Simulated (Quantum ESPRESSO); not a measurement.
# NH on Zr(0001), hcp start, 2x2 cell: work function, bands and core levels

Wanted: core-level shifts and unfolded surface bands for NH on Zr(0001), hcp start, 2x2 cell.

Program: Quantum ESPRESSO 7.5. Level of theory: DFT, PBE, plane waves, ultrasoft GBRV pseudopotentials, scalar-relativistic. Results are calculated unless marked as measured.

**1. Set-up**

The cell holds 4 atoms: 4 Zr. Cell: a = 3.230 Å, b = 3.230 Å, c = 22.755 Å, α = 90.0°, β = 90.0°, γ = 60.0°. It derives from Zr. Vacuum lies along c.

Structure file:

```cif
data_structure
_symmetry_space_group_name_H-M 'P 1'
_symmetry_Int_Tables_number 1
_cell_length_a 3.2300
_cell_length_b 3.2300
_cell_length_c 22.7550
_cell_angle_alpha 90.000
_cell_angle_beta 90.000
_cell_angle_gamma 60.000
_cell_volume 205.59
loop_
_atom_site_label
_atom_site_type_symbol
_atom_site_fract_x
_atom_site_fract_y
_atom_site_fract_z
_atom_site_occupancy
Zr1 Zr 0.00000 0.00000 0.66751 1
Zr2 Zr 0.66667 0.66667 0.56064 1
Zr3 Zr 0.00000 0.00000 0.44320 1
Zr4 Zr 0.66667 0.66667 0.32960 1
```

**2. Projected DOS and spectra**

projwfc.x splits the states by atom and shell, which the spectra need, since each shell has its own cross section.

The input, projwfc.in:

```
&projwfc
  prefix = 'pes'
  outdir = './tmp'
  filpdos = 'pes'
  ngauss = 0
  degauss = 0.00735
  DeltaE = 0.05
  Emin = -25.75
  Emax = 16.25
/
```

The run is started by

```
$ OMP_NUM_THREADS=1 mpirun -n 4 projwfc.x -in projwfc.in > projwfc.out
```

The log of the run:

```text
Program PROJWFC v.7.5 starts

     This program is part of the open-source Quantum ESPRESSO suite
     for quantum simulation of materials; please cite
         "P. Giannozzi et al., J. Phys.:Condens. Matter 21 395502 (2009);
         "P. Giannozzi et al., J. Phys.:Condens. Matter 29 465901 (2017);
         "P. Giannozzi et al., J. Chem. Phys. 152 154105 (2020);
          URL
     in publications or presentations arising from this work. More details at

     Parallel version (MPI & OpenMP), running on       4 processor cores
     Number of MPI processes:                 4
     Threads/MPI process:                     1

     MPI processes distributed on     1 nodes
     R & G space division:  proc/nbgrp/npool/nimage =       4
     164956 MiB available memory on the printing compute node when the environment starts

     ./tmp/pes.save/

     IMPORTANT: XC functional enforced from input :
     Exchange-correlation= PBE
                           (   1   4   3   4   0   0   0)
     Any further DFT definition will be discarded
     Please, verify this is what you really want

     Parallelization info
     --------------------
     sticks:   dense  smooth     PW     G-vecs:    dense   smooth      PW
     Min         127     105     34                16579    11895    2271
     Max         128     106     35                16604    11914    2277
     Sum         511     421    139                66367    47609    9093

     Using Slab Decomposition

     Check: negative core charge=   -0.000001

     negative rho (up, down):  2.405E-01 0.000E+00

     Adding external electric field

     Computed dipole along edir(3) :
        Dipole                0.0021 Ry au,          0.0053 Debye
        Dipole field          0.0000 Ry au,

        Potential amp.       -0.0016 Ry
        Total length         41.2807 bohr

     Gaussian broadening (read from input): ngauss,degauss=   0    0.007350

     Calling projwave ....
     Subspace diagonalization in iterative solution of the eigenvalue problem:
     one sub-group per band group will be used
     scalapack distributed-memory algorithm (size of sub-group:  2*  2 procs)

     linear algebra parallelized on   4 procs

  Problem Sizes
  natomwfc =           52
  nx       =           26
  nbnd     =           36
  nkstot   =          164
  npwx     =         1573
  nkb      =           72

     Atomic states used for projection
     (read from pseudopotential files):

     state #   1: atom   1 (Zr ), wfc  1 (l=0 m= 1)
     state #   2: atom   1 (Zr ), wfc  2 (l=1 m= 1)
     state #   3: atom   1 (Zr ), wfc  2 (l=1 m= 2)
     state #   4: atom   1 (Zr ), wfc  2 (l=1 m= 3)
     state #   5: atom   1 (Zr ), wfc  3 (l=2 m= 1)
     state #   6: atom   1 (Zr ), wfc  3 (l=2 m= 2)
     state #   7: atom   1 (Zr ), wfc  3 (l=2 m= 3)
     state #   8: atom   1 (Zr ), wfc  3 (l=2 m= 4)
     state #   9: atom   1 (Zr ), wfc  3 (l=2 m= 5)
     state #  10: atom   1 (Zr ), wfc  4 (l=0 m= 1)
     state #  11: atom   1 (Zr ), wfc  5 (l=1 m= 1)
     state #  12: atom   1 (Zr ), wfc  5 (l=1 m= 2)
     state #  13: atom   1 (Zr ), wfc  5 (l=1 m= 3)
     state #  14: atom   2 (Zr ), wfc  1 (l=0 m= 1)
     state #  15: atom   2 (Zr ), wfc  2 (l=1 m= 1)
     state #  16: atom   2 (Zr ), wfc  2 (l=1 m= 2)
[...]
state #  45: atom   4 (Zr ), wfc  3 (l=2 m= 2)
     state #  46: atom   4 (Zr ), wfc  3 (l=2 m= 3)
     state #  47: atom   4 (Zr ), wfc  3 (l=2 m= 4)
     state #  48: atom   4 (Zr ), wfc  3 (l=2 m= 5)
     state #  49: atom   4 (Zr ), wfc  4 (l=0 m= 1)
     state #  50: atom   4 (Zr ), wfc  5 (l=1 m= 1)
     state #  51: atom   4 (Zr ), wfc  5 (l=1 m= 2)
     state #  52: atom   4 (Zr ), wfc  5 (l=1 m= 3)

 k =   0.0000000000  0.0000000000  0.0000000000
==== e(   1) =   -44.79902 eV ====
     psi = 0.889*[#  40]+0.064*[#  37]+0.014*[#  36]+0.009*[#  27]+0.008*[#  49]
          +0.007*[#  44]+0.003*[#  23]+0.002*[#  24]+0.002*[#  31]
    |psi|^2 = 1.000
==== e(   2) =   -44.72242 eV ====
     psi = 0.861*[#   1]+0.071*[#  24]+0.024*[#  14]+0.019*[#  23]+0.008*[#  10]
          +0.006*[#   5]+0.004*[#  37]+0.003*[#  36]+0.002*[#  18]+0.001*[#  27]

    |psi|^2 = 1.000
==== e(   3) =   -44.46232 eV ====
     psi = 0.784*[#  27]+0.066*[#  14]+0.051*[#  24]+0.040*[#  50]+0.013*[#  49]
          +0.009*[#  40]+0.007*[#  23]+0.007*[#  37]+0.006*[#  31]+0.005*[#  10]
          +0.005*[#  11]+0.003*[#  44]+0.002*[#   1]+0.002*[#  36]
    |psi|^2 = 1.000
==== e(   4) =   -44.36016 eV ====
     psi = 0.772*[#  14]+0.076*[#  27]+0.044*[#  11]+0.039*[#  37]+0.024*[#   1]
          +0.011*[#  10]+0.011*[#  18]+0.006*[#  36]+0.005*[#  31]+0.005*[#   5]
          +0.003*[#  50]+0.002*[#  40]
    |psi|^2 = 1.000
==== e(   5) =   -23.08904 eV ====
     psi = 0.338*[#   2]+0.280*[#  41]+0.190*[#  15]+0.151*[#  28]+0.013*[#  24]
          +0.012*[#  37]+0.007*[#  11]+0.006*[#  50]
    |psi|^2 = 1.000
==== e(   6) =   -22.99878 eV ====
     psi = 0.484*[#  41]+0.347*[#   2]+0.075*[#  15]+0.059*[#  28]+0.007*[#  50]
          +0.006*[#  11]+0.006*[#  36]+0.005*[#  23]+0.004*[#  37]+0.003*[#  24]

    |psi|^2 = 1.000
==== e(   7) =   -22.51627 eV ====
     psi = 0.468*[#  28]+0.178*[#  41]+0.162*[#  15]+0.158*[#   2]+0.010*[#  23]
          +0.006*[#  49]+0.005*[#  36]+0.005*[#  24]+0.003*[#  37]+0.002*[#  10]

    |psi|^2 = 1.000
==== e(   8) =   -22.42238 eV ====
     psi = 0.940*[#  42]+0.039*[#  51]+0.013*[#  29]+0.008*[#  43]
    |psi|^2 = 1.000
==== e(   9) =   -22.42238 eV ====
     psi = 0.940*[#  43]+0.039*[#  52]+0.013*[#  30]+0.008*[#  42]
    |psi|^2 = 1.000
==== e(  10) =   -22.36063 eV ====
     psi = 0.787*[#   4]+0.142*[#   3]+0.032*[#  13]+0.027*[#  17]+0.006*[#  12]
          +0.005*[#  16]
    |psi|^2 = 1.000
==== e(  11) =   -22.36063 eV ====
     psi = 0.787*[#   3]+0.142*[#   4]+0.032*[#  12]+0.027*[#  16]+0.006*[#  13]
          +0.005*[#  17]
    |psi|^2 = 1.000
==== e(  12) =   -22.16814 eV ====
     psi = 0.528*[#  15]+0.279*[#  28]+0.129*[#   2]+0.031*[#  41]+0.012*[#  10]
          +0.006*[#  49]+0.005*[#  37]+0.003*[#  36]+0.002*[#  50]+0.002*[#  11]
          +0.002*[#  24]
    |psi|^2 = 1.000
==== e(  13) =   -22.12868 eV ====
     psi = 0.550*[#  29]+0.313*[#  30]+0.052*[#  16]+0.029*[#  17]+0.023*[#  38]
          +0.013*[#  39]+0.007*[#  42]+0.004*[#  43]+0.003*[#   3]+0.002*[#   4]
          +0.001*[#  25]
    |psi|^2 = 1.000
==== e(  14) =   -22.12868 eV ====
     psi = 0.550*[#  30]+0.313*[#  29]+0.052*[#  17]+0.029*[#  16]+0.023*[#  39]
          +0.013*[#  38]+0.007*[#  43]+0.004*[#  42]+0.003*[#   4]+0.002*[#   3]
          +0.001*[#  26]
    |psi|^2 = 1.000
==== e(  15) =   -22.03861 eV ====
[...]
+0.005*[#  36]+0.004*[#  30]+0.003*[#  37]+0.003*[#  10]
[...]
psi = 0.947*[#  42]+0.038*[#  51]+0.014*[#  29]
[...]
+0.006*[#  41]+0.003*[#  10]
[...]
psi = 0.929*[#   3]+0.037*[#  12]+0.033*[#  16]
[...]
+0.001*[#  24]
[...]
+0.002*[#  25]+0.002*[#  51]
[...]
+0.003*[#  12]
[...]
+0.005*[#  37]+0.003*[#   2]+0.002*[#  41]
[...]
+0.001*[#  33]
[...]
+0.002*[#  39]+0.002*[#  26]+0.001*[#  20]
[...]
+0.002*[#  13]+0.002*[#  41]
[...]
+0.003*[#  15]+0.002*[#  13]+0.001*[#  27]
[...]
+0.001*[#  13]+0.001*[#  23]
[...]
+0.001*[#  15]+0.001*[#  47]+0.001*[#  49]+0.001*[#  34]
[...]
+0.003*[#  15]+0.003*[#  44]+0.002*[#  23]
[...]
+0.001*[#  26]+0.001*[#  39]+0.001*[#  47]
[...]
+0.031*[#  35]+0.008*[#   6]+0.002*[#  12]+0.001*[#  25]
[...]
+0.002*[#  28]+0.001*[#  26]
[...]
+0.001*[#  51]
[...]
+0.001*[#  33]
[...]
+0.002*[#  51]+0.001*[#  12]
[...]
+0.002*[#   5]+0.002*[#  44]+0.002*[#  37]+0.002*[#  24]
[...]
+0.051*[#  48]+0.013*[#  22]+0.003*[#  35]
[...]
+0.003*[#  38]+0.002*[#  25]+0.001*[#  20]+0.001*[#  21]
[...]
k =   0.0000000000  0.1283000598  0.0000000000
[...]
+0.007*[#  36]+0.005*[#  44]+0.002*[#  31]
[...]
+0.003*[#  30]+0.003*[#  24]+0.002*[#  39]+0.001*[#  26]
[...]
psi = 0.947*[#  42]+0.036*[#  51]+0.016*[#  29]
[...]
psi = 0.926*[#   3]+0.038*[#  16]+0.034*[#  12]
[...]
+0.003*[#  50]+0.001*[#  10]+0.001*[#  26]+0.001*[#  31]
[...]
+0.001*[#  31]+0.001*[#  49]
[...]
+0.002*[#  25]+0.002*[#  51]
[...]
+0.001*[#   7]+0.001*[#  46]
[...]
+0.001*[#   1]+0.001*[#  40]
[...]
+0.003*[#  36]+0.002*[#  14]+0.002*[#  23]+0.001*[#  33]
[...]
k =   0.0000000000  0.1924500897  0.0000000000
[...]
+0.003*[#  24]+0.002*[#  23]+0.002*[#  10]+0.001*[#  44]
[...]
psi = 0.946*[#  42]+0.032*[#  51]+0.019*[#  29]+0.001*[#  48]
[...]
psi = 0.922*[#   3]+0.045*[#  16]+0.030*[#  12]+0.001*[#   9]
[...]
k =   0.0000000000  0.2566001197  0.0000000000
[...]
psi = 0.946*[#  42]+0.028*[#  51]+0.023*[#  29]+0.002*[#  48]
[...]
psi = 0.917*[#   3]+0.052*[#  16]+0.026*[#  12]+0.002*[#   9]
[...]
k =   0.0000000000  0.3207501496  0.0000000000
[...]
psi = 0.946*[#  42]+0.027*[#  29]+0.023*[#  51]+0.002*[#  48]
[...]
psi = 0.913*[#   3]+0.060*[#  16]+0.021*[#  12]+0.002*[#   9]
[...]
k =   0.0000000000  0.3849001795  0.0000000000
[...]
psi = 0.946*[#  42]+0.031*[#  29]+0.019*[#  51]+0.001*[#  48]
[...]
k =   0.0000000000  0.4490502094  0.0000000000
[...]
psi = 0.946*[#  42]+0.034*[#  29]+0.016*[#  51]
[...]
+0.002*[#  28]+0.002*[#  43]+0.001*[#  11]+0.001*[#  27]
[...]
+0.002*[#  44]+0.002*[#  14]+0.001*[#  33]+0.001*[#  43]
[...]
+0.001*[#  30]+0.001*[#  27]
[...]
+0.002*[#  51]+0.002*[#  12]
[...]
+0.004*[#  25]+0.003*[#   6]
[...]
k =   0.0000000000  0.5132002393  0.000000
[... cut ...]
00
[...]
+0.002*[#  52]+0.002*[#  14]+0.002*[#  28]+0.001*[#  41]
[...]
+0.002*[#  29]
[...]
+0.002*[#  50]
[...]
+0.001*[#  40]+0.001*[#  14]+0.001*[#  46]
[...]
+0.001*[#  29]
[...]
+0.001*[#  40]+0.001*[#  28]
[...]
+0.002*[#  10]+0.002*[#  15]+0.001*[#  28]+0.001*[#  29]
[...]
+0.001*[#   8]+0.001*[#  22]+0.001*[#  52]
[...]
+0.001*[#  37]+0.001*[#  49]
[...]
+0.001*[#  36]+0.001*[#  23]+0.001*[#  24]+0.001*[#  39]
[...]
+0.001*[#  23]
[...]
k =  -0.5000000000  0.6094252842  0.0000000000
[...]
+0.003*[#  47]+0.002*[#  32]+0.001*[#  44]
[...]
+0.002*[#  40]+0.002*[#  19]
[...]
+0.002*[#  21]+0.002*[#  32]+0.001*[#  36]
[...]
+0.002*[#  17]+0.001*[#  36]+0.001*[#  44]
[...]
+0.002*[#  19]+0.001*[#  17]
[...]
+0.001*[#  18]+0.001*[#  22]+0.001*[#  32]+0.001*[#  35]
[...]
+0.001*[#  36]+0.001*[#  15]+0.001*[#  19]+0.001*[#  22]
[...]
+0.002*[#  25]+0.002*[#  38]+0.001*[#  50]
[...]
+0.001*[#  32]
[...]
|psi|^2 = 1.000
==== e(  12) =   -22.51942 eV ====
     psi = 0.340*[#  16]+0.178*[#   2]+0.163*[#  28]+0.125*[#   4]+0.041*[#  29]
[...]
+0.001*[#  21]+0.001*[#  31]+0.001*[#  50]
    |psi|^2 = 1.000
==== e(  13) =   -22.44280 eV ====
     psi = 0.476*[#  30]+0.128*[#  28]+0.122*[#  17]+0.072*[#  15]+0.067*[#  16]
[...]
+0.001*[#  37]
    |psi|^2 = 1.000
==== e(  14) =   -22.35096 eV ====
     psi = 0.346*[#  30]+0.253*[#  28]+0.159*[#  17]+0.116*[#  16]+0.027*[#  41]
[...]
+0.002*[#  26]+0.001*[#  29]+0.001*[#  50]+0.001*[#  52]
    |psi|^2 = 1.000
==== e(  15) =   -22.26456 eV ====
     psi = 0.578*[#  17]+0.179*[#  28]+0.071*[#   2]+0.063*[#  16]+0.022*[#  15]
[...]
+0.001*[#   3]+0.001*[#  10]
    |psi|^2 = 1.000
==== e(  16) =   -22.22337 eV ====
     psi = 0.654*[#  15]+0.107*[#  28]+0.061*[#  30]+0.046*[#   3]+0.033*[#   4]
[...]
+0.002*[#  43]+0.001*[#  11]+0.001*[#  38]
    |psi|^2 = 1.000
==== e(  17) =     2.18492 eV ====
     psi = 0.095*[#   6]+0.086*[#  25]+0.085*[#  19]+0.084*[#  38]+0.069*[#  32]
[...]
+0.001*[#  33]
    |psi|^2 = 0.999
==== e(  18) =     2.26771 eV ====
     psi = 0.250*[#  19]+0.155*[#  32]+0.068*[#   6]+0.048*[#   9]+0.039*[#  12]
[...]
+0.020*[#  23]+0.020*[#  10]+0.020*[#  48]+0.019*[#  31]+0.019*[#  51]
          +0.016*[#  20]+0.017*[#  22]+0.016*[#  36]+0.015*[#  33]+0.013*[#  21]
          +0.012*[#  47]+0.012*[#   7]+0.011*[#  35]+0.011*[#  24]+0.010*[#  49]
          +0.009*[#  34]+0.007*[#  37]+0.007*[#  11]+0.005*[#   5]+0.004*[#   1]
          +0.004*[#  14]+0.004*[#  46]+0.004*[#  50]+0.004*[#   3]+0.004*[#  44]
          +0.003*[#  13]+0.003*[#  26]+0.003*[#  27]+0.003*[#  16]+0.002*[#  39]
          +0.002*[#  40]+0.002*[#  29]+0.001*[#  42]+0.001*[#  52]+0.001*[#   2]
          +0.001*[#  15]
    |psi|^2 = 0.999
==== e(  19) =     2.44217 eV ====
     psi = 0.210*[#  32]+0.140*[#  45]+0.097*[#  19]+0.074*[#   6]+0.055*[#  51]
          +0.038*[#  38]+0.030*[#  47]+0.028*[#  20]+0.024*[#  49]+0.022*[#   9]
          +0.022*[#  12]+0.021*[#  33]+0.021*[#  25]+0.021
```

Run time: 4.2 s. Hardware: 4 MPI ranks of Arm Neoverse V2, shared host.

This step gave:

```
zero of energy                                 : Fermi level
share of occupied states in no projected shell : 0.001 of the occupied states in the window
DOS at the Fermi level                         : 7.38 states/eV/cell
```

The DOS has structure finer than the step of the table below, so its rows give means over 2 eV, whole bins alone (the curve runs from -29.1 to 2.77 eV). Peaks (eV: height): total -27.2: 27.1, -26.8: 27.7, -0.8: 8.29, 0.9: 9.7; Zr 4d -0.8: 6.78, 0.4: 6.75, 0.9: 8.3, 1.7: 6.50; Zr 5p -0.7: 1.22, 0.0: 1.36, 0.7: 1.43, 1.4: 1.14; Zr 5s -4.2: 0.465, -3.8: 0.485, -2.7: 0.744, -2.2: 0.688; Zr 4p -27.2: 26.4, -26.8: 26.9.

Table of DOS by E, zero at the Fermi level; means over each step; values in states/eV/cell:

```tsv
E (eV)	total	Zr 4d	Zr 5p	Zr 5s	Zr 4p
-28	3.90	0.0330	0.0559	0.0192	3.79
-26	8.11	0.0550	0.165	0.0268	7.86
-24	0	0	0	0	0
-22	0	0	0	0	0
-20	0	0	0	0	0
-18	0	0	0	0	0
-16	0	0	0	0	0
-14	0	0	0	0	0
-12	0	0	0	0	0
-10	0	0	0	0	0
-8	0	0	0	0	0
-6	0.0294	9.2e-5	0.00415	0.0252	0
-4	0.687	0.0783	0.275	0.334	0
-2	4.34	3.24	0.667	0.433	0
0	6.66	5.37	1.12	0.144	0
```

Recipe: projected DOS times atomic cross section and asymmetry factor (unpolarised light, 90° from the beam), occupied states only, Fermi edge at 77 K, a Lorentzian width of 0.2 eV growing by 0.08 eV per eV of binding energy, and a resolution of 0.6 eV. Each atom is damped by exp[−depth/(λ cos θ)], θ = 0° from the normal, λ from the universal curve. Curves are cut 10 eV under the photon energy, above any shell that the free atom's threshold puts out of reach, or at the lower edge of the window: 11.2 eV at 21.2 eV, 29.2 eV at 40.8 eV, 29.2 eV at 250 eV, 29.2 eV at 1486.7 eV and 29.2 eV at 8047.8 eV. Matrix elements of the solid and inelastic losses aren't modelled, nor non-dipole terms, which matter above 3 keV.

How the area divides among the shells (%):

```tsv
shell	21.2 eV	40.8 eV	250 eV	1486.7 eV	8047.8 eV
Zr 5s	0.1	0.2	0.8	0.8	2.2
Zr 4p	0.0	71.9	67.5	87.9	95.1
Zr 4d	99.2	27.7	31.2	10.8	2.1
```

At the Fermi level the DOS is 7.38 states/eV a cell, and on the broadened curves Zr 4d holds 78 % of the total there.

(Continued in part 2 of 5.)

[Logs are printed without paths, hosts, clocks, repeated set-up lines and the standing remarks that a program may print on its own settings, such as how far it seeks lower states.]

[Hosts, paths, dates, database ids (printed as entryN), source tags and the programs' standing remarks are cut or masked in the printed files.]

[Maps of the electrostatic potential energy from the unnamed code leave out the sawtooth potential of an applied field or a dipole correction, so their vacuum need not be flat; work functions include it.]
